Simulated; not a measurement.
## KCl(001) slab, 2 layers: relaxing the cell for a phonon run

Wanted: the relaxed cell of KCl(001) slab, 2 layers.

Method: DFT PBE, scalar-relativistic, plane waves, PAW; PAW set soft_1.

## Step 1: Starting point

The cell holds 4 atoms: 2 Cl and 2 K. Cell: a = 4.448 Å, b = 4.448 Å, c = 16.145 Å, α = 90.0°, β = 90.0°, γ = 90.0°. Vacuum lies along c.

## Step 2: A coarse first look

First a cheap look: the gap decides the mesh and the occupations, the pressure tells how far the cell has to move.

The program solves this slab on a cell height of its own, 30.1 Å, in place of the one typed.

Input file input.yaml:

```yaml
crystal:
  lattice:
    - [3.145, 3.145, 0.0]
    - [-3.145, 3.145, 0.0]
    - [0.0, 0.0, 16.145]
  atoms:
    - { symbol: Cl, position: [0.5, 0.5, 0.402601] }
    - { symbol: Cl, position: [0.0, 0.0, 0.597399] }
    - { symbol: K, position: [0.0, 0.0, 0.402601] }
    - { symbol: K, position: [0.5, 0.5, 0.597399] }
  periodic: [true, true, false]
kpoints:
  mp_grid: { grid: [4, 4, 1] }
hamiltonian:
  xc: pbe
  pseudopotentials: { kind: paw, paw: { folder: soft_1 } }
scf:
  occupations: { method: gaussian, width: 0.1 }
output:
  forces: true
  stress: true
  eigenvalues: true
```

Started as:

```sh
$ dft run input.yaml --threads 4 --pin off --max-ram 16384MiB --backend cpu --events-out ev --progress --plain --runs-dir out
```

Numbers of over 12 decimals in the logs are rounded to 6 here.

Log:

```text
[...]
k-point 1: bands = [... 12 lower, -6.3836, -6.3003, -6.2258, -6.2213, -0.5699 (-0.5701°), -0.2428 (-0.2436°), 0.7633, 0.9605]
  k-point 2: bands = [... 12 lower, -6.3596, -6.3596, -6.3192, -6.3192, 0.7512, 0.7512, 1.0410, 1.0410]
  k-point 5: bands = [... 12 lower, -6.3929, -6.3929, -6.2745, -6.2745, 0.8851, 0.8851, 1.8713, 1.8713]
  ° read free of the cell's end (the report's vacuum.weakly_bound_levels)
[key lines of the parts left out:]
SCF converged after 8 iterations
Free energy (F): -5242.166105 eV
Fermi energy:    -3.657354 eV
P = ½ c Tr σ = -0.1635 N/m
```

Elapsed: 2 s, on 4 threads of Arm Neoverse V2, shared host; peak memory 0.72 GiB.

A gap read on the k-mesh alone can miss the band edges.

This step gave:

```yaml
gap_on_the_k_mesh: 4.883 eV
direct_gap_on_mesh: 4.883 eV
area_per_atom: 4.946 Å²
```

The coarse mesh shows a gap of 4.88 eV.

## Step 3: Bringing the structure to rest

The cell and atoms are relaxed, since residual forces and stress would shift the frequencies.

The program solves this slab on a cell height of its own, 30.1 Å, in place of the one typed.

Changes to input.yaml since step 2:

```diff
@@ -17,3 +17,3 @@
 scf:
-  occupations: { method: gaussian, width: 0.1 }
+  occupations: { method: gaussian, width: 0.02 }
 output:
@@ -22 +22,10 @@
   eigenvalues: true
+  write_density: true
+  write_potential: true
+  elf: true
+  volumetric_format: npy
+relax:
+  adjacent_minimum: "off"
+  f_tol: 0.005
+  max_steps: 80
+  cell: { stress_2d_tol: 0.02 }
```

Log:

```text
[...]
Crystal: 4 atoms, lattice volume = 595.242 Å³
Basis set: ecut = 420 eV, 11733 PW (Γ), exchange–correlation on 60×60×432 points (8 copies of the dense FFT grid, shifted against one another)
Bands: 20, of which v1, the nominal top of the filled ones, is band 16 counted from 1 (15 counted from 0)
Symmetry: 16 space group operations
[...]
k-points: 6 of 16
[...]
SCF iter   1: F=—  HF=-5243.251454 eV  |F-HF|=—  |Δ(HF+E_count)|=         —  Δρ=1.31e-2  dr2=3.02e0  ethr=3.10e-3  ⟨swp⟩=14.8  Hψ=1071  notcnv=0
[...]
SCF iter   7: F=-5242.166105 eV  HF=-5242.166105 eV  |F-HF|=1.95e-9  |Δ(HF+E_count)|=   1.06e-6  Δρ=1.30e-6  dr2=1.36e-8  ethr=3.13e-10  ⟨swp⟩=20.0  Hψ=1407  notcnv=0
SCF 1 converged in 7 iterations: F = -5242.166105 eV  dr2 = 1.36e-8
[...]
relax step   1: F+E_penalty+E_count = -5242.16610496 eV  Δ(F+E_penalty+E_count) = +0.000e0 eV  max|allowed force component| = 6.028e-2 eV/Å  Δτ_max = 0.0000 Å  P = -0.163 N/m  Ω = 595.242 Å³  fix = [c, alpha, beta]  reactions: c +0.000 N/m  (7 SCF iters, dr2 threshold 1.00e-7 eV, accepted)
Crystal: 4 atoms, lattice volume = 593.381 Å³
Basis set: ecut = 420 eV, 11693 PW (Γ), exchange–correlation on 60×60×432 points (8 copies of the dense FFT grid, shifted against one another)
[...]
iter 1 solved again at ethr=2.82e-5 eV; its pass at ethr=3.10e-3 eV (dr2=9.03e-3 eV) is discarded
[...]
SCF iter   7: F=-5242.169486 eV  HF=-5242.169486 eV  |F-HF|=1.36e-10  |Δ(HF+E_count)|=   1.83e-9  Δρ=1.50e-7  dr2=2.39e-10  ethr=1.27e-11  ⟨swp⟩=6.3  Hψ=772  notcnv=0
SCF 2 converged in 7 iterations: F = -5242.169486 eV  dr2 = 2.39e-10
relax step   2: F+E_penalty+E_count = -5242.16948620 eV  Δ(F+E_penalty+E_count) = -3.381e-3 eV  max|allowed force component| = 2.073e-2 eV/Å  Δτ_max = 0.0420 Å  P = -0.112 N/m  Ω = 593.381 Å³  energy of the carried Pulay correction = +4.978e-6 eV  fix = [c, alpha, beta]  reactions: c +0.000 N/m  (7 SCF iters, dr2 threshold 2.27e-7 eV, accepted)
Crystal: 4 atoms, lattice volume = 591.982 Å³
[...]
SCF iter   5: F=-5242.170046 eV  HF=-5242.170046 eV  |F-HF|=1.41e-9  |Δ(HF+E_count)|=   8.46e-9  Δρ=5.56e-7  dr2=2.39e-9  ethr=8.40e-11  ⟨swp⟩=14.7  Hψ=1049  notcnv=0
SCF 3 converged in 5 iterations: F = -5242.170046 eV  dr2 = 2.39e-9
relax step   3: F+E_penalty+E_count = -5242.17004633 eV  Δ(F+E_penalty+E_count) = -5.601e-4 eV  max|allowed force component| = 5.388e-3 eV/Å  Δτ_max = 0.0104 Å  P = -0.078 N/m  Ω = 591.982 Å³  energy of the carried Pulay correction = +8.732e-6 eV  fix = [c, alpha, beta]  reactions: c +0.000 N/m  (5 SCF iters, dr2 threshold 2.69e-8 eV, accepted)
[...]
relax step   4: F+E_penalty+E_count = -5242.17030461 eV  Δ(F+E_penalty+E_count) = -2.583e-4 eV  max|allowed force component| = 2.065e-4 eV/Å  Δτ_max = 0.0047 Å  P = -0.014 N/m  Ω = 589.651 Å³  energy of the carried Pulay correction = +1.500e-5 eV  fix = [c, alpha, beta]  reactions: c +0.000 N/m  (5 SCF iters, dr2 threshold 8.84e-9 eV, accepted)
[...]
SCF iter   1: F=—  HF=-5242.170278 eV  |F-HF|=—  |Δ(HF+E_count)|=         —  Δρ=2.50e-6  dr2=2.21e-8  ethr=4.04e-7  ⟨swp⟩=5.2  Hψ=1354  notcnv=0
eigensolver tolerance schedule: the retry pair's looser diagonalisation over-reported the residual by 5859.72 of it (diagonalisation noise at 3.25 of the residual, at the tolerance the schedule requests for it); recorded, not acted on — ethr = c·dr2/N_el stays at c = 1.0e-1
[...]
SCF iter   2: F=—  HF=-5242.170291 eV  |F-HF|=—  |Δ(HF+E_count)|=   1.25e-5  Δρ=1.70e-6  dr2=1.43e-8  ethr=6.90e-11  ⟨swp⟩=4.7  Hψ=363  notcnv=0
[...]
SCF iter   7: F=-5242.170291 eV  HF=-5242.170291 eV  |F-HF|=2.91e-11  |Δ(HF+E_count)|=  1.27e-11  Δρ=1.31e-8  dr2=1.18e-12  ethr=1.00e-12  ⟨swp⟩=8.8  Hψ=677  notcnv=0
SCF 5 converged in 7 iterations: F = -5242.170291 eV  dr2 = 1.18e-12
relax step   5: F+E_penalty+E_count = -5242.17029086 eV  Δ(F+E_penalty+E_count) = +1.375e-5 eV  max|allowed force component| = 1.742e-4 eV/Å  Δτ_max = 0.0000 Å  P = -0.015 N/m  Ω = 589.651 Å³  fix = [c, alpha, beta]  reactions: c +0.000 N/m  stress off target by 1.46e-2 N/m on what of the cell is left free  SCF on the basis re-selected at this cell (its energy is not comparable with the rows above)  (7 SCF iters)
basis re-selected at this cell: Δ(F+E_penalty+E_count) = +1.375e-5 eV, ΔP = -0.000 N/m vs the last step (what re-selecting the basis moved, of the pressure what is left beyond the Pulay correction that the steps carried, after the strain that the cell walked since its last selection, with what the two solves' SCF thresholds leave and, on support functions, any second-order correction that the steps lacked; it is no m [...]
SCF converged after 7 iterations
Free energy (F): -5242.170291 eV
[...]
Internal energy: -5242.170291 eV  (E = F + TS)
E sigma→0 (E₀):  -5242.170291 eV
Fermi energy:    -3.758651 eV
[...]
--- Forces (eV/Å), atoms counted from 1 ---
  atom   1  Cl     0.00000000     0.00000000     0.00017421
  atom   2  Cl     0.00000000     0.00000000    -0.00017421
  atom   3  K      0.00000000    -0.00000000    -0.00012022
  atom   4  K      0.00000000    -0.00000000     0.00012022
  max |Σ_I F_I| component: 1.90e-28 eV/Å
--- 2D stress c σ (N/m, compression-positive) ---
       -0.014553       0.000000       0.000000
        0.000000      -0.014553       0.000000
        0.000000       0.000000       0.000000
  P = ½ c Tr σ = -0.0146 N/m
--- Band table (eV; the first three rows and the last of 6) ---
  k-point 0: bands = [... 12 lower, -6.3359, -6.3359, -6.2374, -6.2374, -1.2800 (-1.2800°), -0.7093 (-0.7101°), 0.1737, 0.4742]
  k-point 1: bands = [... 12 lower, -6.5211, -6.4271, -6.3733, -6.3607, -0.6129 (-0.6130°), -0.2530 (-0.2537°), 0.7217, 0.9578]
  k-point 2: bands = [... 12 lower, -6.4970, -6.4970, -6.4599, -6.4599, 0.7410, 0.7410, 1.0077, 1.0077]
  k-point 5: bands = [... 12 lower, -6.5423, -6.5423, -6.4041, -6.4041, 0.7316, 0.7316, 1.8143, 1.8143]
  ° read free of the cell's end (the report's vacuum.weakly_bound_levels)
--- Relaxed structure (4 steps of the walk, 4 accepted, 1 SCFs on fresh bases) ---
  F+E_penalty+E_count = -5242.17029086 eV   max|allowed force component| = 1.742e-4 eV/Å   (the final SCF, on the basis selected at the relaxed cell)
  cell:  # Å, volume = 589.6508 Å³
    - [3.130193, 3.130193, 0.0]
    - [-3.130193, 3.130193, 0.0]
    - [0.0, 0.0, 30.090027]
  atoms:
    - { symbol: Cl, position: [0.5, 0.5, 0.214634] }
    - { symbol: Cl, position: [0, 0, 0.321923] }
    - { symbol: K, position: [0, 0, 0.216641] }
    - { symbol: K, position: [0.5, 0.5, 0.319915] }
```

The job ended after 7.5 s (4 threads; peak memory 0.75 GiB).

The steps of the relaxation:

| step | energy less that of the first step (eV) | largest force component (eV/Å) | volume (Å³) |
| --- | --- | --- | --- |
| 1 | 0.0000 | 0.0603 | 595.24 |
| 2 | -0.0034 | 0.0207 | 593.38 |
| 3 | -0.0039 | 0.0054 | 591.98 |
| 4 | -0.0042 | 0.0002 | 589.65 |
| 5* | -0.0042 | 0.0002 | 589.65 |

Relaxation steps marked * repeat the geometry before them on a plane-wave basis chosen anew for their cell, so energy and pressure can jump there.

The run keeps the 16 symmetry operations that it works with, so distortions that break them were not tested.

| cell as run | before | after | change |
| --- | --- | --- | --- |
| a (Å) | 4.448 | 4.427 | -0.5 % |
| b (Å) | 4.448 | 4.427 | -0.5 % |

The atoms that moved most (Å, along periodic axes as changes of fractional coordinates times the final cell, across vacuum about the mean position):

| atom | dx | dy | dz | length |
| --- | --- | --- | --- | --- |
| Cl2 | 0.000 | 0.000 | 0.042 | 0.042 |
| Cl1 | 0.000 | 0.000 | -0.042 | 0.042 |
| K4 | 0.000 | 0.000 | -0.019 | 0.019 |
| K3 | 0.000 | 0.000 | 0.019 | 0.019 |

The relaxed structure:

```cif
data_structure
_symmetry_space_group_name_H-M 'P 1'
_symmetry_Int_Tables_number 1
_cell_length_a 4.4268
_cell_length_b 4.4268
_cell_length_c 30.0900
_cell_angle_alpha 90.000
_cell_angle_beta 90.000
_cell_angle_gamma 90.000
_cell_volume 589.65
loop_
_atom_site_label
_atom_site_type_symbol
_atom_site_fract_x
_atom_site_fract_y
_atom_site_fract_z
_atom_site_occupancy
Cl1 Cl 0.50000 0.50000 0.21463 1
Cl2 Cl 0.00000 0.00000 0.32192 1
K3 K 0.00000 0.00000 0.21664 1
K4 K 0.50000 0.50000 0.31992 1
```

This step gave:

```
gap on the k-mesh  : 4.957 eV
direct gap on mesh : 4.957 eV
area per atom      : 4.899 Å²
```

Valence density in the ac plane at fractional y = 0.000, with atoms of Cl and K within 0.2 Å of it. It is the smooth field of the valence electrons, not physical close to the nuclei.

Ten steps, logarithmic in the rise over the least value, from '_' (0.0 e/Å³) to '@' (3.3 e/Å³), each cell a mean:
```
____________________________
____________________________
____________________________
____________________________
____________________________
____________________________
____________________________
____________________________
____________________________
____________________________
____________________________
____________________________
____________________________
____________________________
____________________________
##****==::..______..--++**##
##%%##++--....__..::==**####
==----....__________..::--==
@@@@##==::..______..--**%%@@
##**++::..__________..--**##
____________________________
____________________________
____________________________
____________________________
```
Columns run along a (4.4 Å), rows up along c (30.1 Å). Atoms in or near the plane, at fractional coordinates: Cl at (0.00, 0.32), K at (0.00, 0.22).

Electrostatic potential energy in the ac plane at fractional y = 0.000, with atoms of Cl and K within 0.2 Å of it. With pseudopotentials it is smooth inside the atoms' cores, unlike the true potential.

Ten even steps from '_' (-24 eV) to '@' (0 eV), each cell a mean:
```
@@@@@@@@@@@@@@@@@@@@@@@@@@@@
@@@@@@@@@@@@@@@@@@@@@@@@@@@@
@@@@@@@@@@@@@@@@@@@@@@@@@@@@
@@@@@@@@@@@@@@@@@@@@@@@@@@@@
@@@@@@@@@@@@@@@@@@@@@@@@@@@@
@@@@@@@@@@@@@@@@@@@@@@@@@@@@
@@@@@@@@@@@@@@@@@@@@@@@@@@@@
@@@@@@@@@@@@@@@@@@@@@@@@@@@@
@@@@@@@@@@@@@@@@@@@@@@@@@@@@
@@@@@@@@@@@@@@@@@@@@@@@@@@@@
@@@@@@@@@@@@@@@@@@@@@@@@@@@@
@@@@@@@@@@@@@@@@@@@@@@@@@@@@
@@@@@@@@@@@@@@@@@@@@@@@@@@@@
@@@@@@@@@@@@@@@@@@@@@@@@@@@@
@@@@@@@@@@@@@@@@@@@@@@@@@@@@
==++##@@@@@@@@@@@@@@@@%%**==
__..--%%@@@@@@@@@@@@@@**::__
%%%%@@@@@@@@@@@@@@@@@@@@%%%%
____..**%%@@@@@@@@@@##==____
====**%%@@@@@@@@@@@@%%##++==
@@@@@@@@@@@@@@@@@@@@@@@@@@@@
@@@@@@@@@@@@@@@@@@@@@@@@@@@@
@@@@@@@@@@@@@@@@@@@@@@@@@@@@
@@@@@@@@@@@@@@@@@@@@@@@@@@@@
```
Columns run along a (4.4 Å; values clipped at the 3rd and 97th percentile), rows up along c (30.1 Å). Atoms in or near the plane, at fractional coordinates: Cl at (0.00, 0.32), K at (0.00, 0.22).

ELF in the ac plane at fractional y = 0.000, with atoms of Cl and K within 0.2 Å of it. It is the smooth field of the valence electrons, not physical close to the nuclei.

Values, 24 rows by 14 columns, each cell a mean:
```
0.00 0.00 0.00 0.00 0.00 0.00 0.00 0.00 0.00 0.00 0.00 0.00 0.00 0.00
0.00 0.00 0.00 0.00 0.00 0.00 0.00 0.00 0.00 0.00 0.00 0.00 0.00 0.00
0.00 0.00 0.00 0.00 0.00 0.00 0.00 0.00 0.00 0.00 0.00 0.00 0.00 0.00
0.00 0.00 0.00 0.00 0.00 0.00 0.00 0.00 0.00 0.00 0.00 0.00 0.00 0.00
0.00 0.00 0.00 0.00 0.00 0.00 0.00 0.00 0.00 0.00 0.00 0.00 0.00 0.00
0.00 0.00 0.00 0.00 0.00 0.00 0.00 0.00 0.00 0.00 0.00 0.00 0.00 0.00
0.00 0.00 0.00 0.00 0.00 0.00 0.00 0.00 0.00 0.00 0.00 0.00 0.00 0.00
0.00 0.00 0.00 0.00 0.00 0.00 0.00 0.00 0.00 0.00 0.00 0.00 0.00 0.00
0.00 0.00 0.00 0.00 0.00 0.00 0.00 0.00 0.00 0.00 0.00 0.00 0.00 0.00
0.00 0.00 0.00 0.00 0.00 0.00 0.00 0.00 0.00 0.00 0.00 0.00 0.00 0.00
0.00 0.00 0.00 0.00 0.00 0.00 0.00 0.00 0.00 0.00 0.00 0.00 0.00 0.00
0.00 0.00 0.00 0.00 0.00 0.00 0.00 0.00 0.00 0.00 0.00 0.00 0.00 0.00
0.00 0.00 0.00 0.00 0.00 0.00 0.00 0.00 0.00 0.00 0.00 0.00 0.00 0.00
0.01 0.01 0.01 0.01 0.00 0.00 0.00 0.00 0.00 0.00 0.00 0.01 0.01 0.01
0.26 0.25 0.21 0.15 0.09 0.03 0.00 0.00 0.01 0.05 0.11 0.18 0.23 0.25
0.76 0.79 0.77 0.68 0.51 0.21 0.03 0.01 0.07 0.34 0.58 0.73 0.79 0.78
0.58 0.75 0.85 0.79 0.62 0.28 0.04 0.01 0.10 0.43 0.70 0.83 0.83 0.68
0.40 0.36 0.28 0.18 0.10 0.03 0.01 0.01 0.01 0.05 0.13 0.23 0.32 0.38
0.74 0.83 0.81 0.53 0.13 0.01 0.01 0.01 0.01 0.03 0.25 0.70 0.84 0.80
0.67 0.62 0.49 0.23 0.04 0.01 0.01 0.01 0.01 0.01 0.09 0.35 0.55 0.65
0.02 0.01 0.00 0.00 0.00 0.00 0.00 0.00 0.00 0.00 0.00 0.00 0.01 0.02
0.00 0.00 0.00 0.00 0.00 0.00 0.00 0.00 0.00 0.00 0.00 0.00 0.00 0.00
0.00 0.00 0.00 0.00 0.00 0.00 0.00 0.00 0.00 0.00 0.00 0.00 0.00 0.00
0.00 0.00 0.00 0.00 0.00 0.00 0.00 0.00 0.00 0.00 0.00 0.00 0.00 0.00
```
Columns run along a (4.4 Å), rows up along c (30.1 Å). Atoms in or near the plane, at fractional coordinates: Cl at (0.00, 0.32), K at (0.00, 0.22).

## Step 4: Tight relaxation

Phonons need a cell at rest on their own settings, so the relaxation is repeated with tight tolerances on forces and stress, using the mesh and the filling of the phonon run that follows.

Input file input.yaml:

```yaml
crystal:
  lattice:
    - [3.1301934113, 3.1301934113, 0.0]
    - [-3.1301934113, 3.1301934113, 0.0]
    - [0.0, 0.0, 30.09002742]
  atoms:
    - { symbol: Cl, position: [0.5, 0.5, 0.2146336385] }
    - { symbol: Cl, position: [0.0, 0.0, 0.3219228683] }
    - { symbol: K, position: [0.0, 0.0, 0.2166414855] }
    - { symbol: K, position: [0.5, 0.5, 0.3199150212] }
  periodic: [true, true, false]
kpoints:
  mp_grid: { grid: [4, 4, 1] }
hamiltonian:
  xc: pbe
  pseudopotentials: { kind: paw, paw: { folder: soft_1 } }
scf:
  occupations: { method: fixed }
output:
  forces: true
  stress: true
  eigenvalues: true
relax:
  adjacent_minimum: "off"
  f_tol: 0.001
  max_steps: 60
  cell: { stress_2d_tol: 0.002 }
```

Log:

```text
[...]
Crystal: 4 atoms, lattice volume = 589.651 Å³
Basis set: ecut = 420 eV, 11637 PW (Γ), exchange–correlation on 60×60×432 points (8 copies of the dense FFT grid, shifted against one another)
Bands: 20, of which v1, the nominal top of the filled ones, is band 16 counted from 1 (15 counted from 0)
[... 1 set-up line as in the run before ...]
[...]
k-points: 6 of 16
[...]
--- Relaxed structure (5 steps of the walk, 4 accepted, 1 SCFs on fresh bases) ---
[...]
cell:  # Å, volume = 589.1549 Å³
    - [3.128877, 3.128877, 0.0]
    - [-3.128877, 3.128877, 0.0]
    - [0.0, 0.0, 30.09002742]
  atoms:
    - { symbol: Cl, position: [0.500000, 0.500000, 0.214628] }
    - { symbol: Cl, position: [0, 0, 0.321929] }
    - { symbol: K, position: [0, 0, 0.216630] }
    - { symbol: K, position: [0.500000, 0.500000, 0.319927] }
[key lines of the parts left out:]
SCF converged after 10 iterations
Free energy (F): -5242.170298 eV
Fermi energy:    -6.237295 eV
P = ½ c Tr σ = -0.0000 N/m
```

Run time: 8.4 s. Hardware: 4 threads; peak memory 0.76 GiB; 31 s of CPU time.

Little changed from the start: no atom moved by 0.005 Å and no cell edge by 0.1 %.

This step gave:

```yaml
gap_on_the_k_mesh: 4.959 eV
direct_gap_on_mesh: 4.959 eV
area_per_atom: 4.895 Å²
```

The largest force component left is 0.014 meV/Å, within the tolerances set.

## Step 5: What came out

| Quantity | Value |
| --- | --- |
| space group after relaxation (within 0.01 Å) | P4/nmm |
| lattice constant a | 4.425 Å |
| lattice constant b | 4.425 Å |
| area per atom | 4.89 Å² |
| gap on the k-mesh | 4.96 eV |

In words: The largest force component left is 0.014 meV/Å, within the tolerances set. The relaxation keeps the symmetry of its start, so it says nothing on stability against lower symmetry. The starting cell was built on a prototype and not taken from a measurement.

[Logs are printed without paths, hosts, clocks, repeated set-up lines and the standing remarks that a program may print on its own settings, such as how far it seeks lower states.]

[Hosts, paths, dates, database ids (printed as entryN), source tags and the programs' standing remarks are cut or masked in the printed files.]
